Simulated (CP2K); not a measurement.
# NEXAFS of protonated methanol from linear-response TDDFT

Wanted: line positions and strengths at the C K and O K edges of protonated methanol.

Method: linear-response TDDFT with core-valence separation, all-electron GAPW, in CP2K 2026.2.

### 1. The starting structure

Bond lengths: C1–O2 1.404 Å, C1–H3 1.093 Å, C1–H4 1.093 Å, C1–H5 1.093 Å, O2–H6 0.991 Å, O2–H7 0.991 Å. Angles: C1–O2–H6 111.7°, C1–O2–H7 111.7°, H6–O2–H7 111.3°, O2–C1–H3 109.3°, O2–C1–H4 109.3°, O2–C1–H5 109.5°, H3–C1–H4 109.5°, H3–C1–H5 109.6°, H4–C1–H5 109.6°.

### 2. Relaxing the start structure

The start structure is a rough guess, built from the bonding pattern.

run.inp

```
&GLOBAL
  PROJECT mol
  RUN_TYPE GEO_OPT
  PRINT_LEVEL LOW
  PREFERRED_DIAG_LIBRARY SCALAPACK
&END GLOBAL
&MOTION
  &GEO_OPT
    OPTIMIZER BFGS
    MAX_ITER 60
    MAX_FORCE 6.0E-4
    MAX_DR 6.0E-3
    RMS_DR 3.0E-3
  &END GEO_OPT
&END MOTION
&FORCE_EVAL
  &DFT
    BASIS_SET_FILE_NAME BASIS_MOLOPT_UZH
    POTENTIAL_FILE_NAME POTENTIAL_UZH
    CHARGE 1
    &MGRID
      CUTOFF 320
      REL_CUTOFF 40
    &END MGRID
    &POISSON
      PERIODIC NONE
      PSOLVER WAVELET
    &END POISSON
    &SCF
      EPS_SCF 1.0E-6
      MAX_SCF 60
    &END SCF
    &XC
      &XC_FUNCTIONAL PBE
      &END XC_FUNCTIONAL
    &END XC
  &END DFT
  &SUBSYS
    &CELL
      ABC 10 10 10
      PERIODIC NONE
    &END CELL
    &TOPOLOGY
      &CENTER_COORDINATES
      &END CENTER_COORDINATES
    &END TOPOLOGY
    &COORD
      C    -0.554200    0.097200   -0.044200
      O     0.823900   -0.098800   -0.230700
      H    -1.106500   -0.635500   -0.637300
      H    -0.822700    1.105200   -0.369000
      H    -0.800200   -0.025700    1.013300
      H     1.099600   -1.020000    0.010800
      H     1.360100    0.577600    0.257000
    &END COORD
    &KIND C
      BASIS_SET TZV2P-MOLOPT-PBE-GTH-q4
      POTENTIAL GTH-PBE-q4
    &END KIND
    &KIND O
      BASIS_SET TZV2P-MOLOPT-PBE-GTH-q6
      POTENTIAL GTH-PBE-q6
    &END KIND
    &KIND H
      BASIS_SET TZV2P-MOLOPT-PBE-GTH-q1
      POTENTIAL GTH-PBE-q1
    &END KIND
  &END SUBSYS
&END FORCE_EVAL
```

Launch:

```bash
OMP_NUM_THREADS=2 cp2k.psmp -i run.inp -o run.out
```

Numbers of over 12 decimals in the logs are rounded to 6 here.

Log:

```text
 [... set-up and first SCF ...]
    13 DIIS/Diag.  0.62E-06    0.4     0.00000094       -24.3712048750 -4.31E-12
  *** SCF run converged in    13 steps ***
  Electronic density on regular grids:        -14.0000001244       -0.0000001244
  Core density on regular grids:               14.9999999992       -0.0000000008
  Total charge density on r-space grids:        0.9999998748
  Total charge density g-space grids:           0.9999998748
  Overlap energy of the core charge distribution:               9.21754e-07
[...]
Total charge density on r-space grids:        1.0000001276
  Total charge density g-space grids:           1.0000001276
  Overlap energy of the core charge distribution:               9.22167e-07
  Self energy of the core charge distribution:                -61.904900
  Core Hamiltonian energy:                                     18.304224
  Hartree energy:                                              25.983380
  Exchange-correlation energy:                                 -6.761721
  Total energy:                                               -24.379016
 ENERGY| Total FORCE_EVAL ( QS ) energy [hartree]            -24.379016
```

It took 3.6 min on 2 threads of Arm Neoverse V2, shared host; peak memory 0.6 GiB.

The optimisation converged. Bond lengths (Å): C1–O2 1.530, C–H 1.092, O–H 0.985.

### 3. C K edge, PBEh(45%), aug-cc-pVTZ

One atom of each bonding pattern is excited: C1 (bonded to O and 3 H).

run.inp

```
&GLOBAL
  PROJECT mol
  RUN_TYPE ENERGY
  PRINT_LEVEL LOW
  PREFERRED_DIAG_LIBRARY SCALAPACK
&END GLOBAL
&FORCE_EVAL
  &DFT
    BASIS_SET_FILE_NAME EMSL_BASIS_SETS
    POTENTIAL_FILE_NAME POTENTIAL
    AUTO_BASIS RI_XAS MEDIUM
    CHARGE 1
    &MGRID
      CUTOFF 300
      REL_CUTOFF 50
      NGRIDS 5
    &END MGRID
    &QS
      METHOD GAPW
    &END QS
    &POISSON
      PERIODIC NONE
      PSOLVER WAVELET
    &END POISSON
    &SCF
      SCF_GUESS ATOMIC
      EPS_SCF 1.0E-07
      MAX_SCF 60
    &END SCF
    &XC
      &XC_FUNCTIONAL
        &HYB_GGA_XC_PBEH
          _BETA 0.45
        &END HYB_GGA_XC_PBEH
      &END XC_FUNCTIONAL
      &HF
        FRACTION 0.45
        &MEMORY
          MAX_MEMORY 3600
        &END MEMORY
      &END HF
    &END XC
    &XAS_TDP
      &DONOR_STATES
        DEFINE_EXCITED BY_INDEX
        ATOM_LIST 1
        STATE_TYPES 1s
        N_SEARCH 2
        LOCALIZE
      &END DONOR_STATES
      TAMM_DANCOFF T
      N_EXCITED 30
      GRID C 150 200
      &KERNEL
        RI_REGION 3
        &XC_FUNCTIONAL
          &HYB_GGA_XC_PBEH
            _BETA 0.45
          &END HYB_GGA_XC_PBEH
        &END XC_FUNCTIONAL
        &EXACT_EXCHANGE
          FRACTION 0.45
        &END EXACT_EXCHANGE
      &END KERNEL
    &END XAS_TDP
    &LOCALIZE
    &END LOCALIZE
  &END DFT
  &SUBSYS
    &CELL
      ABC 11 11 11
      PERIODIC NONE
    &END CELL
    &TOPOLOGY
      &CENTER_COORDINATES
      &END CENTER_COORDINATES
    &END TOPOLOGY
    &COORD
      C    -0.600517    0.172694   -0.183269
      O     0.870217   -0.206563   -0.000112
      H    -0.979641   -0.554965   -0.904398
      H    -0.568895    1.181478   -0.601361
      H    -1.093091    0.119493    0.791435
      H     1.001485   -1.127841    0.321595
      H     1.370443    0.415705    0.576112
    &END COORD
    &KIND C
      BASIS_SET aug-cc-pVTZ
      POTENTIAL ALL
    &END KIND
    &KIND O
      BASIS_SET aug-cc-pVTZ
      POTENTIAL ALL
    &END KIND
    &KIND H
      BASIS_SET aug-cc-pVTZ
      POTENTIAL ALL
    &END KIND
  &END SUBSYS
&END FORCE_EVAL
```

Log:

```text
[banner, memory and clock lines left out]
 [... set-up lines ...]
 [... banner ...]
 TOTAL NUMBERS AND MAXIMUM NUMBERS
  Total number of            - Atomic kinds:                                   3
                             - Atoms:                                          7
                             - Shell sets:                                    71
                             - Shells:                                        73
                             - Primitive Cartesian functions:                 99
                             - Cartesian basis functions:                    235
                             - Spherical basis functions:                    207
  Maximum angular momentum of the orbital basis functions:                     3
 SCF PARAMETERS         Density guess:                                    ATOMIC
                        max_scf:                                              60
                        max_scf_history:                                       0
                        max_diis:                                              4
                        eps_scf:                                        1.00E-07
                        eps_scf_history:                                0.00E+00
                        eps_diis:                                       1.00E-01
                        eps_eigval:                                     1.00E-05
                        level_shift [a.u.]:                             0.000000
                        Mixing method:                           DIRECT_P_MIXING
                        No outer SCF
 Extrapolation method: initial_guess
 Number of electrons:                                                         18
 Number of occupied orbitals:                                                  9
 Number of molecular orbitals:                                                 9
 Number of orbital functions:                                                207
 Number of independent orbital functions:                                    207
 SCF WAVEFUNCTION OPTIMIZATION
  Step     Update method      Time    Convergence         Total energy    Change
     1 P_Mix/Diag. 0.40E+00   10.8     0.26075725      -112.4014223953 -1.12E+02
     2 P_Mix/Diag. 0.40E+00    2.0     0.18082077      -113.7797936173 -1.38E+00
     3 P_Mix/Diag. 0.40E+00    2.0     0.11764587      -114.6212212001 -8.41E-01
     4 P_Mix/Diag. 0.40E+00    1.9     0.07332079      -115.1410012122 -5.20E-01
     5 DIIS/Diag.  0.79E-02    2.0     0.04655948      -115.4590068592 -3.18E-01
     6 DIIS/Diag.  0.37E-02    1.9     0.00388314      -115.9453809458 -4.86E-01
     7 DIIS/Diag.  0.79E-02    1.9     0.00584780      -115.9452870041  9.39E-05
     8 DIIS/Diag.  0.24E-02    1.9     0.00188532      -115.9454023817 -1.15E-04
     9 DIIS/Diag.  0.21E-03    1.9     0.00009075      -115.9454093269 -6.95E-06
    10 DIIS/Diag.  0.90E-04    1.9     0.00001252      -115.9454093592 -3.23E-08
    11 DIIS/Diag.  0.78E-05    1.9     0.00000139      -115.9454093617 -2.53E-09
    12 DIIS/Diag.  0.26E-05    1.9     0.00000060      -115.9454093618 -2.12E-11
    13 DIIS/Diag.  0.11E-05    1.9     0.00000020      -115.9454093618 -2.86E-12
    14 DIIS/Diag.  0.57E-07    1.9     0.00000003      -115.9454093618 -4.12E-13
  *** SCF run converged in    14 steps ***
  Electronic density on regular grids:        -14.1405254758        3.8594745242
  Core density on regular grids:               19.0000000000       -0.0000000000
  Hard and soft densities (Lebedev):         -120.2588708139     -116.3993968101
  Total Rho_soft + Rho1_hard - Rho1_soft      -17.9999994796
  Total charge density (r-space):               1.0000005204
  Total Rho_soft + Rho0_soft (g-space):         1.0000004276
  Overlap energy of the core charge distribution:               2.49687e-06
  Self energy of the core charge distribution:               -109.075237
  Core Hamiltonian energy:                                    -11.512894
  Hartree energy:                                              35.114743
  Exchange-correlation energy:                                 -3.988197
  Hartree-Fock Exchange energy:                                -6.703053
  GAPW| Exc from hard and soft atomic rho1:                    -4.758497
  GAPW| local Eh = 1 center integrals:                        -15.022276
  Total energy:                                              -115.945409
  !===========================================================================!
  !                              XAS TDP                                      !
  !    Starting TDDFPT driven X-rays absorption spectroscopy calculations     !
  !===========================================================================!
  # Create and initialize the XAS_TDP environment
 LOCALIZE| The spread relative to a set of orbitals is computed
 LOCALIZE| Orbitals to be localized: Those with index between          1 and        2
 LOCALIZE| Spread defined by the Berry phase operator
 LOCALIZE| Optimal unitary transformation generated by Jacobi algorithm
  XAS_TDP| Reference calculation: Restricted Closed-Shell Kohn-Sham
  XAS_TDP| Tamm-Dancoff Approximation (TDA): On
  XAS_TDP| Transition Dipole Representation: VELOCITY
  XAS_TDP| EPS_PGF_XAS: 1.0E-05 (= EPS_PGF_ORB)
  XAS_TDP| EPS_FILTER: 1.0E-10
  XAS_TDP| Radial Grid(s) Info: Kind,  na,  nr
                                   C, 150, 200
  XAS_TDP| RI Region's Radius:  3.00 Ang
  XAS_TDP| XC Kernel Functional(s) used for the kernel:
 [... set-up lines ...]
  XAS_TDP| Exact Exchange Kernel: Yes
  EXACT_EXCHANGE| Scale: 0.450
  EXACT_EXCHANGE| Potential : Coulomb
  EXACT_EXCHANGE| EPS_SCREENING: 1.0E-08
  XAS_TDP| Overlap matrix occupation:  1.00
  # Localizing core orbitals for better identification
    Spread Functional     sum_in -w_i ln(|z_in|^2)    sum_in w_i(1-|z_in|^2)
                          sum_in w_i(1-|z_in|^2)/n
    Initial Spread (Berry) :                 0.1520759123        0.1518845981
                                             0.0759422991
    Localization by iterative Jacobi rotation
    Localization  for spin   1 converged in      1 iterations
    Spread Functional     sum_in -w_i ln(|z_in|^2)    sum_in w_i(1-|z_in|^2)
                          sum_in w_i(1-|z_in|^2)/n
    Total Spread (Berry) :                   0.1520759089        0.1518845948
                                             0.0759422974
  # Diagonalize localized MOs wrt the KS matrix in the subspace of each excited
    atom for better donor state identification.
  # Assign the relevant subset of the    2  lowest energy MOs to excited atoms
                    Associated    Associated        Distance to   MO spread (Ang^2)
  Spin  MO index    atom index     atom kind    MO center (Ang)   -w_i ln(|z_ij|^2)
     1         2             1             C          1.899E-04           2.759E-02
  # Integrating the xc kernel on the atomic grids ...
      Excited atom, natoms in RI_REGION:
                 1                    7
  # Computing the RI 3-center Coulomb integrals ...
  # Computing the RI 3-center Exchange integrals for batch    1(/   1) of 1 atoms of kind: C
  # Start of calculations for donor state of type 1s for atom   1 of kind C
    The following localized MO(s) have been associated with the donor state(s)
    based on the overlap with the components of a minimal STO basis:
                                             Spin   MO index     overlap(sum)
                                                1          2          1.00031
    The next best overlap for spin 1 is 0.00000 for MO with index    1
    Mulliken population analysis retricted to the associated MO(s) yields:
                                                  Spin  MO index     charge
                                                     1         2      1.001
    Calculations done:
    First singlet XAS excitation energy (eV):                282.782168
  !===========================================================================!
  !     End of TDDFPT driven X-rays absorption spectroscopy calculations      !
  !===========================================================================!
 ENERGY| Total FORCE_EVAL ( QS ) energy [hartree]           -115.945409
```

It took 42 s on 2 threads; peak memory 2.2 GiB; 76 s of CPU time.

207 basis functions. The leading line of an atom is its first one with 35 % of the strongest within 2.5 eV of its lowest line over the strength cut. The first lines with a strength over 0.0015, states within 0.01 eV together:

```
                    atom  energy (eV)  states  strength, one atom
C1 (bonded to O and 3 H)       282.78       1              0.0721
                               286.44       1              0.0040
                               287.54       1              0.0294
                               287.64       1              0.0376
                               287.87       1              0.0099
                               288.10       1              0.0096
                               289.95       1              0.0085
```

On this uncorrected scale the thresholds (GW2X ionisation energy less its shift, from the run below) lie at C1 294.1 eV; lines above them are discretised continuum.

Broadened with Gaussians of full width 0.5 eV, alike atoms added (oscillator strength per eV; rows of zeros left out):

```csv
E (eV),sum
282.25,0.006
282.50,0.056
282.75,0.133
283.00,0.080
283.25,0.012
286.00,0.001
286.25,0.005
286.50,0.007
286.75,0.003
287.00,0.003
287.25,0.035
287.50,0.115
287.75,0.116
288.00,0.054
288.25,0.019
288.50,0.003
289.50,0.002
289.75,0.012
290.00,0.020
290.25,0.013
290.50,0.013
290.75,0.010
291.00,0.006
291.25,0.004
291.50,0.011
291.75,0.022
292.00,0.016
292.25,0.005
292.50,0.001
292.75,0.001
293.25,0.001
293.50,0.006
293.75,0.013
294.00,0.008
294.25,0.005
294.50,0.016
294.75,0.020
295.00,0.010
295.25,0.013
295.50,0.022
295.75,0.038
296.00,0.035
296.25,0.014
```

### 4. GW2X correction, C K edge

Changed: GW2X switched on. The orbitals of the earlier run with this functional and basis are copied in, so most of the SCF is skipped.

Edit run.inp of step 3 so:

```diff
@@ -25,3 +25,3 @@
     &SCF
-      SCF_GUESS ATOMIC
+      SCF_GUESS RESTART
       EPS_SCF 1.0E-07
@@ -64,2 +64,4 @@
       &END KERNEL
+      &GW2X
+      &END GW2X
     &END XAS_TDP
```

Log:

```text
 [... SCF ...]
 Total energy:                                              -115.945409
 [...]
  # Start of calculations for donor state of type 1s for atom   1 of kind C
    The following localized MO(s) have been associated with the donor state(s)
    based on the overlap with the components of a minimal STO basis:
                                             Spin   MO index     overlap(sum)
                                                1          2          1.00031
    The next best overlap for spin 1 is 0.00000 for MO with index    1
    Mulliken population analysis retricted to the associated MO(s) yields:
                                                  Spin  MO index     charge
                                                     1         2      1.001
    - GW2X correction for donor MO with spin  1 and MO index    2:
                             iteration                convergence (eV)
                                     1                       11.745859
                                     2                        1.130064
                                     3                        0.005394
      Final GW2X shift for this donor MO (eV):   6.194657
    Calculations done:
    First singlet XAS excitation energy (eV):                288.976825
    Ionization potentials for XPS (GW2X):                    300.277420
  !===========================================================================!
  !     End of TDDFPT driven X-rays absorption spectroscopy calculations      !
  !===========================================================================!
 ENERGY| Total FORCE_EVAL ( QS ) energy [hartree]           -115.391334
```

The job ended after 18 s (2 threads; peak memory 2.4 GiB).

The closing ENERGY line (-115.391 Ha) differs from the SCF total energy (-115.945 Ha); it is printed after the GW2X step and isn't used here.

Against PBEh(45%) in aug-cc-pVTZ, the leading line moves by +6.20 eV, to 288.98 eV.

```
atom  GW2X shift (eV)  core ionisation energy (eV)  leading line (eV)  term value (eV)
  C1             6.19                       300.28             288.98            11.30
```

### 5. O K edge, PBEh(45%), aug-cc-pVTZ

One atom of each bonding pattern is excited: O2 (bonded to C and 2 H).

Edit run.inp of step 4 so:

```diff
@@ -45,3 +45,3 @@
         DEFINE_EXCITED BY_INDEX
-        ATOM_LIST 1
+        ATOM_LIST 2
         STATE_TYPES 1s
@@ -52,3 +52,3 @@
       N_EXCITED 30
-      GRID C 150 200
+      GRID O 150 200
       &KERNEL
@@ -64,4 +64,2 @@
       &END KERNEL
-      &GW2X
-      &END GW2X
     &END XAS_TDP
```

Log:

```text
 [... SCF ...]
 Total energy:                                              -115.945409
 [...]
  # Start of calculations for donor state of type 1s for atom   2 of kind O
    The following localized MO(s) have been associated with the donor state(s)
    based on the overlap with the components of a minimal STO basis:
                                             Spin   MO index     overlap(sum)
                                                1          1          0.99806
    The next best overlap for spin 1 is 0.00000 for MO with index    1
    Mulliken population analysis retricted to the associated MO(s) yields:
                                                  Spin  MO index     charge
                                                     1         1      0.998
    Calculations done:
    First singlet XAS excitation energy (eV):                532.695713
  !===========================================================================!
  !     End of TDDFPT driven X-rays absorption spectroscopy calculations      !
  !===========================================================================!
 ENERGY| Total FORCE_EVAL ( QS ) energy [hartree]           -115.945409
```

It took 16 s on 2 threads; peak memory 2.2 GiB.

207 basis functions. The leading line of an atom is its first one with 35 % of the strongest within 2.5 eV of its lowest line over the strength cut. The first lines with a strength over 0.0015, states within 0.01 eV together:

```csv
atom,energy (eV),states,"strength, one atom"
O2 (bonded to C and 2 H),532.70,1,0.0075
,533.83,1,0.0497
,534.12,1,0.0440
,537.26,1,0.0033
,537.65,1,0.0069
,538.26,1,0.0037
,539.19,1,0.0021
```

On this uncorrected scale the thresholds (GW2X ionisation energy less its shift, from the run below) lie at O2 543.1 eV; lines above them are discretised continuum.

Broadened with Gaussians of full width 0.5 eV, alike atoms added (oscillator strength per eV; rows of zeros left out):

```
E (eV)    sum
532.25  0.002
532.50  0.009
532.75  0.014
533.00  0.005
533.25  0.003
533.50  0.029
533.75  0.105
534.00  0.138
534.25  0.082
534.50  0.018
534.75  0.001
537.00  0.003
537.25  0.008
537.50  0.014
537.75  0.013
538.00  0.007
538.25  0.008
538.50  0.004
538.75  0.001
539.00  0.003
539.25  0.008
539.50  0.011
539.75  0.007
540.00  0.002
540.50  0.002
540.75  0.006
541.00  0.005
541.25  0.004
541.50  0.003
541.75  0.003
542.00  0.004
542.25  0.002
542.50  0.001
543.00  0.002
543.25  0.008
543.50  0.018
543.75  0.017
544.00  0.012
544.25  0.014
544.50  0.015
544.75  0.007
545.00  0.005
545.25  0.005
545.50  0.006
545.75  0.004
```

(Continued in part 2 of 3.)

[Banner, clock and machine lines of the logs are left out without a mark of their own.]

[Logs are printed without paths, hosts, clocks, repeated set-up lines and the standing remarks that a program may print on its own settings, such as how far it seeks lower states.]

[Hosts, paths, dates, database ids (printed as entryN), source tags and the programs' standing remarks are cut or masked in the printed files.]
